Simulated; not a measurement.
# Simulated STM of V(110)-(2x2)-As, longbridge site, part 3 of 4

Aim: Tersoff-Hamann images and vacuum spectra of V(110)-(2x2)-As, longbridge site.

Plane-wave DFT, r2SCAN, built-in PAW (the session's first sound run).

So far, work function, upper face (eV): step 2 (relaxing the slab) 5.30; step 3 (images and spectra) 5.30.

## 4. Another functional: hamiltonian.xc = "lda"

This step: plane-wave DFT, LDA, built-in PAW; Tersoff-Hamann images, but for the change named below.

The geometry is kept and the functional is LDA; other changes against the main runs: but for the change named below files and cutoff 500 → 420.

input.yaml reads:

```yaml
crystal:
  lattice:
    - [5.2307934389, 0.0, 0.0]
    - [1.743597813, 4.9316393488, 0.0]
    - [0.0, 0.0, 25.7332385286]
  atoms:
    - { symbol: V, position: [0.0, 0.0, 0.3303120977] }
    - { symbol: V, position: [0.0, 0.5, 0.3303120977] }
    - { symbol: V, position: [0.5, 0.0, 0.3303120977] }
    - { symbol: V, position: [0.5, 0.5, 0.3303120977] }
    - { symbol: V, position: [0.25, 0.25, 0.4132966967] }
    - { symbol: V, position: [0.25, 0.75, 0.4132966967] }
    - { symbol: V, position: [0.75, 0.25, 0.4132966967] }
    - { symbol: V, position: [0.75, 0.75, 0.4132966967] }
    - { symbol: V, position: [0.0, 0.0, 0.4929543745] }
    - { symbol: V, position: [0.0, 0.5, 0.4937758185] }
    - { symbol: V, position: [0.5, 0.0, 0.4937758185] }
    - { symbol: V, position: [0.5, 0.5, 0.4919024081] }
    - { symbol: V, position: [0.2406507195, 0.2406507195, 0.5734283765] }
    - { symbol: V, position: [0.2630436731, 0.7369563269, 0.5689304957] }
    - { symbol: V, position: [0.7369563269, 0.2630436731, 0.5689304957] }
    - { symbol: V, position: [0.7593492805, 0.7593492805, 0.5734283765] }
    - { symbol: As, position: [0.0, 0.0, 0.6396416885] }
kpoints:
  mp_grid: { grid: [12, 12, 1] }
hamiltonian:
  xc: lda
scf:
  occupations: { method: fermi_dirac, width: 0.05 }
  convergence: { dr2_threshold: 1.0e-09 }
  n_extra_bands: 33
efield:
  axis: 3
  dipole_correction: true
  ramp_position: 0.97
  ramp_width: 0.06
output:
  band_densities: [{ e_range: [-0.7, 0] }, { e_range: [0, 0.7] }]
  write_potential: true
  write_density: true
  volumetric_format: npy
```

On the command line:

```sh
dft run input.yaml --threads 4 --pin off --max-ram 12288MiB --backend cpu --events-out ev --progress --plain --runs-dir out
```

Numbers of over 12 decimals in the logs are rounded to 6 here.

The program printed:

```text
[...]
Crystal: 17 atoms, lattice volume = 663.825 Å³
Basis set: ecut = 420 eV, 12971 PW (Γ)
Bands: 145, of which v1, the nominal top of the filled ones, is band 112 counted from 1 (111 counted from 0)
Symmetry: 4 space group operations
[...]
k-points: 43 of 144
[...]
SCF iter   1: F=—  HF=-50533.217859 eV  |F-HF|=—  |Δ(HF+E_count)|=         —  Δρ=8.07e-3  dr2=2.92e0  ethr=1.77e-3  p=-0.049 e·Å  D=-1.34e-2 V/Å  ΔV_dip=0.34 eV  dr2_dipole=5.45e-2  V_vac-E_F(+/−)=5.51/5.16 eV  ⟨swp⟩=9.6  Hψ=30268  notcnv=0  defer=86
[...]
SCF iter  11: F=-50533.118915 eV  HF=-50533.118915 eV  |F-HF|=6.55e-11  |Δ(HF+E_count)|=   1.94e-9  Δρ=1.62e-7  dr2=1.90e-10  ethr=1.00e-12  p=-0.047 e·Å  D=-1.29e-2 V/Å  ΔV_dip=0.33 eV  dr2_dipole=8.97e-12  V_vac-E_F(+/−)=5.38/5.05 eV  ⟨swp⟩=12.6  Hψ=21217  notcnv=0
SCF 1 converged in 11 iterations: F = -50533.118915 eV  dr2 = 1.90e-10
[...]
SCF converged after 11 iterations
Free energy (F): -50533.118915 eV
[...]
Internal energy: -50532.895258 eV  (E = F + TS)
E sigma→0 (E₀):  -50533.007087 eV
Entropy (-TS):   -0.223657 eV (-13.156 meV/atom)
Fermi energy:    2.340254 eV
Dipole field:    D = -0.012881 V/Å  (p = -0.047254 e·Å, saw-weighted, corrected)
Work function:   Φ+ = 5.3778 eV   Φ− = 5.0463 eV
[...]
--- Band table (eV; the first three rows and the last of 43) ---
  k-point 0: bands = [... 108 lower, 2.5170, 2.6273, 2.6895, 2.7339, 2.7412, 2.7980, 3.0493, 3.4731, ... 29 higher]
  k-point 1: bands = [... 108 lower, 2.4521, 2.6245, 2.6279, 2.6826, 2.7235, 2.8455, 2.9855, 3.3335, ... 29 higher]
  k-point 2: bands = [... 108 lower, 2.3359, 2.4514, 2.5361, 2.5847, 2.7202, 2.7778, 2.9750, 3.0627, ... 29 higher]
  k-point 42: bands = [... 108 lower, 2.2711, 2.4140, 2.4720, 2.5380, 2.5654, 2.5700, 2.6092, 2.6555, ... 29 higher]
--- Band densities, each state counted as filled ---
  window                                       electrons  max residual (eV)  cut levels
  e_range: [-0.7, 0]                           22.916667             4.6e-6           0
  e_range: [0, 0.7]                            13.486111             2.9e-4           0
```

Wall time 2.2 min (4 threads of Intel Xeon Platinum 8488C (Sapphire Rapids), shared host); peak memory 5.2 GiB; 8.6 min of CPU time.

Numbers from this step:

```yaml
energy_at_zero_smearing: -50533.0071 eV
work_function_upper_face: 5.378 eV
work_function_lower_face: 5.046 eV
dipole_along_the_normal: -0.04725 e·Å
decay_constant_at_minus_0p7_v: 1.318 Å⁻¹
decay_constant_at_plus_0p7_v: 1.257 Å⁻¹
step_between_the_vacuum_levels: 0.3315 eV
```

Tip height over the top atom over a1 and a2. Constant current at the density 3.975e-05 e/Å^3, sample bias -0.7 V.

Values in Å, 12 rows by 16 columns, each cell a mean:
```
3.42 3.41 3.37 3.29 3.19 3.04 2.88 2.70 2.59 2.62 2.77 2.94 3.10 3.23 3.33 3.39
3.35 3.35 3.32 3.26 3.16 3.03 2.87 2.70 2.56 2.55 2.65 2.81 2.98 3.12 3.23 3.30
3.19 3.21 3.20 3.15 3.07 2.95 2.81 2.65 2.50 2.45 2.50 2.62 2.77 2.92 3.04 3.13
3.01 3.04 3.04 3.00 2.93 2.83 2.71 2.57 2.45 2.39 2.40 2.48 2.59 2.72 2.84 2.94
2.75 2.79 2.79 2.77 2.71 2.64 2.54 2.45 2.38 2.35 2.36 2.40 2.45 2.53 2.61 2.69
2.61 2.62 2.61 2.58 2.54 2.49 2.43 2.38 2.36 2.36 2.39 2.44 2.48 2.53 2.57 2.59
2.70 2.64 2.58 2.51 2.44 2.39 2.36 2.35 2.38 2.44 2.52 2.60 2.67 2.72 2.74 2.73
2.90 2.83 2.73 2.62 2.51 2.42 2.37 2.37 2.43 2.53 2.66 2.77 2.86 2.92 2.95 2.94
3.14 3.08 2.98 2.86 2.71 2.57 2.46 2.43 2.51 2.65 2.80 2.94 3.05 3.12 3.17 3.17
3.29 3.24 3.15 3.03 2.89 2.72 2.58 2.50 2.56 2.70 2.87 3.02 3.14 3.23 3.29 3.31
3.40 3.37 3.30 3.19 3.06 2.90 2.72 2.59 2.59 2.72 2.90 3.06 3.20 3.30 3.37 3.40
3.44 3.41 3.36 3.27 3.15 2.99 2.82 2.66 2.60 2.70 2.87 3.04 3.18 3.30 3.38 3.42
```
Columns: a1 from 0 to 0.944; rows upwards: a2 from 0 to 0.944.

Tip height over the top atom over a1 and a2. Constant current at the density 3.288e-05 e/Å^3, sample bias +0.7 V.

Values in Å, 12 rows by 16 columns, each cell a mean:
```
3.42 3.41 3.37 3.29 3.18 3.04 2.87 2.70 2.60 2.64 2.77 2.94 3.10 3.23 3.33 3.39
3.35 3.35 3.32 3.26 3.16 3.02 2.86 2.69 2.58 2.58 2.67 2.82 2.98 3.12 3.23 3.31
3.19 3.21 3.19 3.14 3.06 2.94 2.79 2.64 2.52 2.50 2.55 2.66 2.79 2.92 3.04 3.13
3.01 3.04 3.03 2.99 2.92 2.81 2.69 2.57 2.47 2.45 2.47 2.54 2.63 2.74 2.85 2.94
2.75 2.78 2.78 2.76 2.70 2.63 2.54 2.47 2.42 2.41 2.42 2.46 2.51 2.57 2.64 2.70
2.63 2.63 2.62 2.59 2.55 2.50 2.45 2.42 2.40 2.41 2.43 2.47 2.51 2.55 2.58 2.61
2.70 2.66 2.60 2.55 2.49 2.45 2.42 2.40 2.42 2.46 2.52 2.60 2.66 2.71 2.73 2.73
2.90 2.83 2.74 2.65 2.56 2.49 2.44 2.43 2.46 2.53 2.64 2.75 2.84 2.91 2.94 2.94
3.14 3.08 2.98 2.87 2.73 2.61 2.52 2.48 2.53 2.64 2.78 2.92 3.04 3.12 3.16 3.17
3.29 3.24 3.15 3.04 2.89 2.74 2.61 2.54 2.57 2.69 2.86 3.01 3.14 3.23 3.29 3.31
3.41 3.37 3.30 3.20 3.06 2.90 2.73 2.61 2.61 2.72 2.89 3.05 3.19 3.30 3.37 3.41
3.44 3.42 3.36 3.27 3.14 2.99 2.81 2.66 2.61 2.70 2.86 3.03 3.18 3.30 3.38 3.43
```
Columns: a1 from 0 to 0.944; rows upwards: a2 from 0 to 0.944.

The work function comes to 5.38 eV, +0.08 eV from the first level.

## 5. Another functional: hamiltonian.xc = "rpbe"

This step: plane-wave DFT, RPBE, built-in PAW; Tersoff-Hamann images, but for the change named below.

The geometry is kept and the functional is RPBE; other changes against the main runs: but for the change named below files and cutoff 500 → 420.

Changes to input.yaml since step 4:

```diff
@@ -26,3 +26,3 @@
 hamiltonian:
-  xc: lda
+  xc: rpbe
 scf:
```

The program printed:

```text
[...]
Crystal: 17 atoms, lattice volume = 663.825 Å³
Basis set: ecut = 420 eV, 12971 PW (Γ)
Bands: 145, of which v1, the nominal top of the filled ones, is band 112 counted from 1 (111 counted from 0)
Symmetry: 4 space group operations
[...]
k-points: 43 of 144
[...]
SCF iter   1: F=—  HF=-51525.880466 eV  |F-HF|=—  |Δ(HF+E_count)|=         —  Δρ=7.55e-3  dr2=2.84e0  ethr=1.77e-3  p=-0.049 e·Å  D=-1.34e-2 V/Å  ΔV_dip=0.34 eV  dr2_dipole=9.65e-2  V_vac-E_F(+/−)=5.08/4.74 eV  ⟨swp⟩=9.0  Hψ=26857  notcnv=0  defer=145
[...]
SCF iter  12: F=-51525.794903 eV  HF=-51525.794903 eV  |F-HF|=4.37e-11  |Δ(HF+E_count)|=   2.68e-9  Δρ=1.78e-7  dr2=2.73e-10  ethr=1.00e-12  p=-0.048 e·Å  D=-1.31e-2 V/Å  ΔV_dip=0.34 eV  dr2_dipole=1.92e-12  V_vac-E_F(+/−)=5.05/4.71 eV  ⟨swp⟩=13.2  Hψ=22441  notcnv=0
SCF 1 converged in 12 iterations: F = -51525.794903 eV  dr2 = 2.73e-10
[...]
SCF converged after 12 iterations
Free energy (F): -51525.794903 eV
[...]
Internal energy: -51525.573736 eV  (E = F + TS)
E sigma→0 (E₀):  -51525.684319 eV
Entropy (-TS):   -0.221166 eV (-13.010 meV/atom)
Fermi energy:    2.715208 eV
Dipole field:    D = -0.013098 V/Å  (p = -0.048049 e·Å, saw-weighted, corrected)
Work function:   Φ+ = 5.0510 eV   Φ− = 4.7139 eV
[...]
--- Band table (eV; the first three rows and the last of 43) ---
  k-point 0: bands = [... 108 lower, 2.9099, 3.0317, 3.0574, 3.0755, 3.1382, 3.1836, 3.3853, 3.7878, ... 29 higher]
  k-point 1: bands = [... 108 lower, 2.8431, 2.9808, 3.0275, 3.0335, 3.1232, 3.2264, 3.3353, 3.6564, ... 29 higher]
  k-point 2: bands = [... 108 lower, 2.7198, 2.8045, 2.8972, 2.9860, 3.0691, 3.1769, 3.3428, 3.4090, ... 29 higher]
  k-point 42: bands = [... 108 lower, 2.6524, 2.7939, 2.8600, 2.9293, 2.9633, 2.9685, 3.0034, 3.0549, ... 29 higher]
--- Band densities, each state counted as filled ---
  window                                       electrons  max residual (eV)  cut levels
  e_range: [-0.7, 0]                           22.986111             4.4e-6           0
  e_range: [0, 0.7]                            13.444444             4.3e-4           0
```

The job ended after 2.3 min (4 threads; peak memory 5.2 GiB; 9 min of CPU time).

This step gave:

```
energy at zero smearing        : -51525.6843 eV
work function, upper face      : 5.051 eV
work function, lower face      : 4.714 eV
dipole along the normal        : -0.04805 e·Å
decay constant at -0.7 V       : 1.277 Å⁻¹
decay constant at +0.7 V       : 1.206 Å⁻¹
step between the vacuum levels : 0.3370 eV
```

Tip height over the top atom over a1 and a2. Constant current at the density 4.488e-05 e/Å^3, sample bias -0.7 V.

Ten even steps from '0' (2.32 Å) to '9' (3.45 Å):
```
999987643223567899
999887643222457889
898877543112346788
888776542111234677
777765432100123456
566554321000012345
444443221000001223
233322110000001122
222111000000011122
222110000001122333
432210000012234444
554321000012345566
765432100123456777
877643211124567788
888764321134577889
998875422234678899
999876532234678999
999887542224578899
```
Columns: a1 from 0 to 0.944; rows upwards: a2 from 0 to 0.944.

Tip height over the top atom over a1 and a2. Constant current at the density 3.906e-05 e/Å^3, sample bias +0.7 V.

Ten even steps from '_' (2.35 Å) to '@' (3.46 Å):
```
@@@@@@%%%%##++==::::::--==**##%%@@@@
@@@@@@%%%%##++==::::::::==++**##%%@@
%%%%%%%%##**++==::....::--==++####%%
%%%%%%####**++--::......::--==++**##
**####****++==--::..____..::--==++**
++++++++++==--::..________..::--====
========----::..____________..::::--
::::::::::::..______________....::::
::::::......______________......::::
::::::....______________..::::::::::
==--::::..____________..::----======
++====--::..________..::--==++++++++
****++==--::..____..::--==++****####
%%##**++==--::......::--++**####%%%%
%%%%####++==--::....::==++**##%%%%%%
@@@@%%##**++==::::::::==++##%%%%@@@@
@@@@@@%%##**==--::::::==++##%%%%@@@@
@@@@@@%%%%**++==::::::==++**%%%%@@@@
```
Columns: a1 from 0 to 0.944; rows upwards: a2 from 0 to 0.944.

The work function comes to 5.05 eV, -0.25 eV from the first level.

## 6. A changed input

This step: plane-wave DFT, r2SCAN, built-in PAW; Tersoff-Hamann images.

A run with a changed input: it repeats the earlier run that gave the images with kpoints.mp_grid.grid from [12, 12, 1] to [3, 3, 1]; its output block differs too.

Changes to input.yaml since step 5:

```diff
@@ -24,5 +24,5 @@
 kpoints:
-  mp_grid: { grid: [12, 12, 1] }
+  mp_grid: { grid: [3, 3, 1] }
 hamiltonian:
-  xc: rpbe
+  xc: r2scan
 scf:
```

The program printed:

```text
[...]
Crystal: 17 atoms, lattice volume = 663.825 Å³
Basis set: ecut = 500 eV, 16809 PW (Γ), exchange–correlation on 160×160×768 points (64 copies of the dense FFT grid, shifted against one another)
Bands: 145, of which v1, the nominal top of the filled ones, is band 112 counted from 1 (111 counted from 0)
Symmetry: 4 space group operations
[...]
k-points: 4 of 9
[...]
SCF iter   1: F=—  HF=-51530.783100 eV  |F-HF|=—  |Δ(HF+E_count)|=         —  Δρ=1.36e-2  dr2=3.71e0  dr2_τ=3.35e-1  ethr=1.77e-3  p=-0.049 e·Å  D=-1.34e-2 V/Å  ΔV_dip=0.34 eV  dr2_dipole=6.33e-2  V_vac-E_F(+/−)=5.13/4.79 eV  ⟨swp⟩=10.2  Hψ=2753  notcnv=0  defer=9
[...]
SCF iter  14: F=-51531.037400 eV  HF=-51531.037400 eV  |F-HF|=1.08e-9  |Δ(HF+E_count)|=   6.24e-9  Δρ=2.90e-7  dr2=5.10e-10  dr2_τ=2.34e-11  ethr=1.00e-12  p=-0.047 e·Å  D=-1.28e-2 V/Å  ΔV_dip=0.33 eV  dr2_dipole=1.35e-11  V_vac-E_F(+/−)=5.28/4.95 eV  ⟨swp⟩=13.0  Hψ=2111  notcnv=0
SCF 1 converged in 14 iterations: F = -51531.037400 eV  dr2 = 5.10e-10
[...]
SCF converged after 14 iterations
Free energy (F): -51531.037400 eV
[...]
Internal energy: -51530.789006 eV  (E = F + TS)
E sigma→0 (E₀):  -51530.913203 eV
Entropy (-TS):   -0.248394 eV (-14.611 meV/atom)
Fermi energy:    2.504105 eV
Dipole field:    D = -0.012841 V/Å  (p = -0.047107 e·Å, saw-weighted, corrected)
Work function:   Φ+ = 5.2770 eV   Φ− = 4.9466 eV
[...]
--- Band table (eV) ---
  k-point 0: bands = [... 108 lower, 2.7351, 2.8426, 2.8619, 2.8761, 2.9842, 3.0171, 3.1640, 3.5473, ... 29 higher]
  k-point 1: bands = [... 108 lower, 2.2951, 2.3059, 2.3783, 2.4218, 2.4912, 2.5254, 2.5966, 2.6792, ... 29 higher]
  k-point 2: bands = [... 108 lower, 2.4616, 2.5517, 2.5860, 2.5971, 2.6691, 2.6841, 2.8294, 2.9015, ... 29 higher]
  k-point 3: bands = [... 108 lower, 2.1493, 2.2105, 2.2369, 2.3040, 2.5081, 2.5222, 2.6011, 2.6658, ... 29 higher]
--- Band densities, each state counted as filled ---
  window                                       electrons  max residual (eV)  cut levels
  e_range: [-0.7, 0]                           22.888889             2.1e-6           0
  e_range: [0, 0.7]                            12.666667             3.7e-4           0
```

Run time: 27 s. Hardware: 4 threads; peak memory 3.2 GiB; 97 s of CPU time.

| quantity | this run | earlier run | difference |
| --- | --- | --- | --- |
| work function, upper face (eV) | 5.277 | 5.302 | -0.025 |
| work function, lower face (eV) | 4.947 | 4.965 | -0.018 |
| dipole along the normal (e·Å) | -0.04711 | -0.04807 | 9.6e-4 |
| decay constant at -0.7 V (Å⁻¹) | 1.333 | 1.337 | -0.0042 |
| corrugation at -0.7 V, setpoint from 3 Å (Å) | 0.9553 | 1.055 | -0.100 |
| decay constant at +0.7 V (Å⁻¹) | 1.251 | 1.269 | -0.019 |
| corrugation at +0.7 V, setpoint from 3 Å (Å) | 1.305 | 1.048 | 0.26 |

What moves beyond 0.01 in its unit (for the dipole 0.5 % and 5e-5 e·Å, for corrugations under 0.1 Å a tenth of their size): corrugation at +0.7 V, setpoint from 3 Å (+0.257 Å), corrugation at -0.7 V, setpoint from 3 Å (-0.0998 Å), dipole along the normal (+0.000964 e·Å), work function, upper face (-0.0248 eV) and decay constant at +0.7 V (-0.0186 Å⁻¹), among others.

The change shows in the results, which are not taken further.

[end of part 3 of 4]

[Logs are printed without paths, hosts, clocks, repeated set-up lines and the standing remarks that a program may print on its own settings, such as how far it seeks lower states.]

[Hosts, paths, dates, database ids (printed as entryN), source tags and the programs' standing remarks are cut or masked in the printed files.]
